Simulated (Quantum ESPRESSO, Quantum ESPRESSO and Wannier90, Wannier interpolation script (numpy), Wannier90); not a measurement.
## 1T WSeTe monolayer: spin Hall conductivity from Wannier functions

How well does 1T WSeTe monolayer turn a charge current into a spin current?

Main program and level: Quantum ESPRESSO and Wannier90; PBE, plane waves, spinors with spin–orbit coupling; Wannier interpolation.

This is a report of a sequence of runs, with most program output left out.

### Step 1. The structure

The cell holds 3 atoms: 1 W, 1 Se and 1 Te. Cell: a = 3.993 Å, b = 3.993 Å, c = 16.350 Å, α = 90.0°, β = 90.0°, γ = 120.0°. own sheet built from covalent radii, 13 A of vacuum; start for a relaxation. Vacuum lies along c.

 

### Step 2. Coarse relaxation

The built sheet is only a guess, so atoms and in-plane cell are relaxed first, cheaply: no spin–orbit coupling and a coarse mesh. The height of the cell is held.

Input file relax.in:

```
&control
  calculation = 'vc-relax', prefix = 'w', outdir = './tmp', pseudo_dir = './pseudo', forc_conv_thr = 2e-03, etot_conv_thr = 1e-5, nstep = 45
/
&system
  ibrav = 0, nat = 3, ntyp = 3
  ecutwfc = 77
  occupations = 'smearing', smearing = 'fd', degauss = 0.003675
/
&electrons
  conv_thr = 1e-09, mixing_beta = 0.4, electron_maxstep = 100
/
&ions
/
&cell
  cell_dofree = '2Dxy', press_conv_thr = 2.0
/
CELL_PARAMETERS angstrom
 3.9925200000 0.0000000000 0.0000000000
 -1.9962600000 3.4576240000 0.0000000000
 0.0000000000 0.0000000000 16.3500000000
ATOMIC_SPECIES
 W 1.0 W.upf
 Se 1.0 Se.upf
 Te 1.0 Te.upf
ATOMIC_POSITIONS crystal
 W 0.0000000000 0.0000000000 0.5061241400
 Se 0.3333333300 0.6666666700 0.5993653100
 Te 0.6666666700 0.3333333300 0.3945105500
K_POINTS automatic
 5 5 1 0 0 0
```

On the command line:

```bash
$ OMP_NUM_THREADS=1 mpirun -n 4 pw.x -nk 4 -in relax.in > relax.out
```

The job ended after 4.7 min (4 MPI ranks of Arm Neoverse V2, shared host; 19 min of CPU time).

Over 15 geometries the lattice constant goes from 3.993 to 3.405 Å and the thickness between the outer atoms from 3.35 to 3.58 Å; the total force ends at 0.017 eV/Å.

### Step 3. Relaxation

A finer mesh and a tighter force limit carry the relaxation on; a new start also renews the basis for the changed cell.

Input file relax.in:

```
&control
  calculation = 'vc-relax', prefix = 'w', outdir = './tmp', pseudo_dir = './pseudo', forc_conv_thr = 4e-04, etot_conv_thr = 1e-5, nstep = 45
/
&system
  ibrav = 0, nat = 3, ntyp = 3
  ecutwfc = 77
  occupations = 'smearing', smearing = 'fd', degauss = 0.003675
/
&electrons
  conv_thr = 1e-09, mixing_beta = 0.4, electron_maxstep = 100
/
&ions
/
&cell
  cell_dofree = '2Dxy', press_conv_thr = 0.5
/
CELL_PARAMETERS angstrom
 3.4051757278 0.0000000000 0.0000000000
 -1.7025878639 2.9489686846 0.0000000000
 0.0000000000 0.0000000000 16.3500000000
ATOMIC_SPECIES
 W 1.0 W.upf
 Se 1.0 Se.upf
 Te 1.0 Te.upf
ATOMIC_POSITIONS crystal
 W -0.0000000000 -0.0000000000 0.5070534671
 Se 0.3333333333 0.6666666667 0.6059175991
 Te 0.6666666667 0.3333333333 0.3870289339
K_POINTS automatic
 8 8 1 0 0 0
```

Wall time 2.2 min (4 MPI ranks).

Over 8 geometries the lattice constant goes from 3.405 to 3.391 Å and the thickness between the outer atoms from 3.58 to 3.60 Å; the total force ends at 0.0088 eV/Å.

### Step 4. SCF on spinors

Without spin–orbit coupling the spin Hall conductivity of a non-magnetic crystal vanishes, so the run uses two-component states. It also sets the energy scale for the windows of the Wannier step.

Input file scf.in:

```
&control
  calculation = 'scf', prefix = 'w', outdir = './tmp', pseudo_dir = './pseudo'
/
&system
  ibrav = 0, nat = 3, ntyp = 3
  ecutwfc = 73
  occupations = 'smearing', smearing = 'fd', degauss = 0.003675
  nbnd = 59
  noncolin = .true., lspinorb = .true.
/
&electrons
  conv_thr = 1e-09, mixing_beta = 0.4, mixing_mode = 'plain', electron_maxstep = 100
/
CELL_PARAMETERS angstrom
 3.39144924 0.00000000 0.00000000
 -1.69572462 2.93708120 0.00000000
 0.00000000 0.00000000 16.35000000
ATOMIC_SPECIES
 W 1.0 W.upf
 Se 1.0 Se.upf
 Te 1.0 Te.upf
ATOMIC_POSITIONS crystal
 W 0.00000000 0.00000000 0.50674962
 Se 0.33333333 0.66666667 0.60686719
 Te 0.66666667 0.33333333 0.38638319
K_POINTS automatic
 7 7 1 0 0 0
```

On the command line:

```bash
$ OMP_NUM_THREADS=1 mpirun -n 4 pw.x -nk 4 -in scf.in > scf.out
```

Elapsed: 57 s, on 4 MPI ranks; 3.8 min of CPU time.

This step gave:

| Property | Result |
| --- | --- |
| Fermi energy | 3.367 eV |

The run, held to time reversal, converged; its Fermi energy lies at 3.37 eV on this program's zero.

### Step 5. States along a path

A path that lies mostly off the mesh serves as the test of the interpolation.

Input file bands.in:

```
&control
  calculation = 'bands', prefix = 'w', outdir = './tmp', pseudo_dir = './pseudo', verbosity = 'low'
/
&system
  ibrav = 0, nat = 3, ntyp = 3
  ecutwfc = 73
  occupations = 'smearing', smearing = 'fd', degauss = 0.003675
  nbnd = 59
  noncolin = .true., lspinorb = .true.
/
&electrons
  conv_thr = 1e-09, mixing_beta = 0.4, mixing_mode = 'plain', electron_maxstep = 100, diago_full_acc = .true.
/
CELL_PARAMETERS angstrom
 3.39144924 0.00000000 0.00000000
 -1.69572462 2.93708120 0.00000000
 0.00000000 0.00000000 16.35000000
ATOMIC_SPECIES
 W 1.0 W.upf
 Se 1.0 Se.upf
 Te 1.0 Te.upf
ATOMIC_POSITIONS crystal
 W 0.00000000 0.00000000 0.50674962
 Se 0.33333333 0.66666667 0.60686719
 Te 0.66666667 0.33333333 0.38638319
K_POINTS crystal_b
4
 0.00000000 0.00000000 0.00000000 10
 0.50000000 0.00000000 0.00000000 10
 0.33333333 0.33333333 0.00000000 10
 0.00000000 0.00000000 0.00000000 10
```

On the command line:

```bash
$ OMP_NUM_THREADS=1 mpirun -n 4 pw.x -nk 4 -in bands.in > bands.out
```

Wall time 3.3 min (4 MPI ranks).

### Step 6. States on the Wannier mesh

This interface needs every point of a uniform mesh, without symmetry, and many empty states for the outer window.

Input file nscf.in:

```
&control
  calculation = 'nscf', prefix = 'w', outdir = './tmp', pseudo_dir = './pseudo', verbosity = 'low'
/
&system
  ibrav = 0, nat = 3, ntyp = 3
  ecutwfc = 73
  occupations = 'smearing', smearing = 'fd', degauss = 0.003675
  nbnd = 122
  noncolin = .true., lspinorb = .true.
  nosym = .true., noinv = .true.
/
&electrons
  conv_thr = 1e-09, mixing_beta = 0.4, mixing_mode = 'plain', electron_maxstep = 100, diago_full_acc = .true.
/
CELL_PARAMETERS angstrom
 3.39144924 0.00000000 0.00000000
 -1.69572462 2.93708120 0.00000000
 0.00000000 0.00000000 16.35000000
ATOMIC_SPECIES
 W 1.0 W.upf
 Se 1.0 Se.upf
 Te 1.0 Te.upf
ATOMIC_POSITIONS crystal
 W 0.00000000 0.00000000 0.50674962
 Se 0.33333333 0.66666667 0.60686719
 Te 0.66666667 0.33333333 0.38638319
K_POINTS crystal
25
 0.0000000000 0.0000000000 0.0000000000 0.04000000
 0.0000000000 0.2000000000 0.0000000000 0.04000000
 0.0000000000 0.4000000000 0.0000000000 0.04000000
 ... (the rest of the uniform mesh)
```

On the command line:

```bash
$ OMP_NUM_THREADS=1 mpirun -n 4 pw.x -nk 4 -in nscf.in > nscf.out
```

Run time: 8.5 min. Hardware: 4 MPI ranks; 34 min of CPU time.

### Step 7. The interface to Wannier90

Overlaps between neighbouring points give spreads and the position operator; the spin matrices serve the spin current.

Input file pw2wan.in:

```
&inputpp
  outdir = './tmp', prefix = 'w', seedname = 'w'
  write_mmn = .true., write_amn = .true., write_spn = .true., spn_formatted = .true.
/
```

On the command line:

```bash
$ OMP_NUM_THREADS=1 mpirun -n 4 pw2wannier90.x -in pw2wan.in > pw2wannier90.out
```

Elapsed: 43 s, on 4 MPI ranks.

### Step 8. Wannier90

The subspace is chosen for smoothness across the zone with the frozen states kept; with no localisation steps the functions are the projections of the trial orbitals on that subspace.

Input file w.win:

```
num_wann = 28
num_bands = 94
exclude_bands = 1-28
dis_win_max = 23.24
dis_froz_max = 6.51
dis_num_iter = 100
dis_conv_tol = 1e-7
dis_mix_ratio = 0.8
num_iter = 0
conv_tol = 1e-6
conv_window = 4
num_print_cycles = 50
guiding_centres = true
spinors = true
spn_formatted = true
write_u_matrices = true
begin projections
f=0.000000,0.000000,0.506750:s;d
f=0.333333,0.666667,0.606867:s;p
f=0.666667,0.333333,0.386383:s;p
end projections
begin unit_cell_cart
ang
 3.39144924 0.00000000 0.00000000
 -1.69572462 2.93708120 0.00000000
 0.00000000 0.00000000 16.35000000
end unit_cell_cart
begin atoms_frac
W 0.00000000 0.00000000 0.50674962
Se 0.33333333 0.66666667 0.60686719
Te 0.66666667 0.33333333 0.38638319
end atoms_frac
mp_grid = 5 5 1
begin kpoints
 0.0000000000 0.0000000000 0.0000000000
 0.0000000000 0.2000000000 0.0000000000
 0.0000000000 0.4000000000 0.0000000000
 ... (the rest of the uniform mesh)
end kpoints
```

On the command line:

```bash
$ OMP_NUM_THREADS=1 mpirun -n 4 wannier90.x w > wannier90.out
```

Hardware: 4 MPI ranks.

Wannier90's subspace iteration was stopped at its cap, which is common practice; the check of the interpolation is the first test of the model.

This step gave:

```yaml
gauge_invariant_spread: 41.89 Å²
diagonal_spread: 0.3763 Å²
off_diagonal_spread: 16.59 Å²
total_spread: 58.85 Å²
```

### Step 9. Check of the interpolation

Before any sum the model is held against the path.

Input file w.win:

```
(the same file with)
geninterp = true
```

On the command line:

```bash
$ OMP_NUM_THREADS=1 postw90.x w > geninterp.out
```

Wannier model against the run's bands. Electronic bands along the path, in eV, zero at the Fermi level; # counts the bands kept:

```csv
point,#11,#12,#13,#14,#15,#16,#17,#18
Γ,-0.61,-0.61,-0.55,-0.55,0.61,0.61,1.18,1.18
halfway,-1.54,-1.46,-1.27,-1.22,0.37,0.46,1.21,1.26
M,-1.99,-1.99,-0.98,-0.98,1.09,1.09,1.37,1.37
halfway,-2.98,-2.94,-0.75,-0.71,0.83,1.02,1.23,1.47
K,-3.50,-3.45,-0.04,0.07,0.40,0.61,0.94,1.01
halfway,-2.23,-2.10,-0.90,-0.70,-0.04,0.30,1.18,1.35
Γ,-0.61,-0.61,-0.55,-0.55,0.61,0.61,1.18,1.18
```

The same for DFT:

```
point    #11    #12    #13    #14   #15   #16   #17   #18
    Γ  -0.61  -0.61  -0.55  -0.55  0.61  0.61  1.18  1.18
    M  -2.02  -2.02  -1.04  -1.04  1.21  1.21  1.53  1.53
    K  -3.58  -3.52  -0.09   0.00  0.31  0.54  0.84  0.89
    Γ  -0.61  -0.61  -0.55  -0.55  0.61  0.61  1.18  1.18
```

This step gave:

```
miss along the path near the Fermi energy, r.m.s.  : 0.0563 eV
miss along the path near the Fermi energy, largest : 0.2365 eV
```

### Step 10. Interpolation on dense meshes

The spin Berry curvature peaks sharply where spin–orbit coupling splits states near the Fermi energy, so the sum is repeated on finer meshes, and a temperature smooths the occupation step.

A script takes Wannier90's subspace and gauge as they are, with no iterations of its own, and reads the exact spin matrices. Pairs of states closer than 0.02 eV are damped in the spin and orbital sums (the key broadening serves the optics alone). Meshes are rounded to multiples of the Wannier mesh, and the results are averaged over the point group, which imposes its zeros and equalities. The cell holds 16.4 Å along the normal, vacuum included. Logs give S/cm of that cell; tables and results give the sheet's conductance, and components with a current or field along the normal have no meaning.

Input file berry.in:

```
seed = w
model = wannier90
reduce_mesh = true
fermi_energy = 3.37718
temperature = 100
threads = 4
meshes = 55 55 1  120 120 1  180 180 1
outer_window = -11.67 23.24
frozen_window = -11.67 6.51
broadening = 0.1
plane = -0.5 -0.5 -0.0  1 0 0  0 1 0
plane_points = 61
filled_bands = 18
```

On the command line:

```bash
$ python berry.py berry.in
```

It took 6 s on 4 threads; peak memory 0.19 GiB; 14 s of CPU time.

The model misses the run's bands near the Fermi energy by more than 50 meV r.m.s. or 400 meV, so its sums are not taken as properties.

Read from the output:

| Property | Result |
| --- | --- |
| least singular value of the projections | 0.1530 |
| miss along the path near the Fermi energy, r.m.s. | 0.0563 eV |
| miss along the path near the Fermi energy, largest | 0.2365 eV |

### Step 11. Results

| Item | Value |
| --- | --- |
| Hall conductivities | none obtained |

**Reading.** No Hall value is taken from this chain: the model missed its limits, as told above.

[Logs and program files are shortened in this print: banners, set-up blocks, solver, clock and traceback lines can be left out without a mark of their own.]

[Logs are printed without paths, hosts, clocks, repeated set-up lines and the standing remarks that a program may print on its own settings, such as how far it seeks lower states.]

[Hosts, paths, dates, database ids (printed as entryN), source tags and the programs' standing remarks are cut or masked in the printed files.]

[Where a cell is said to come from a database of computed structures, the database is the Materials Project.]

[Lattice constants of own cells that a recipe calls measured were typed without a cited source.]

[This study's Quantum ESPRESSO runs used version 7.5.]
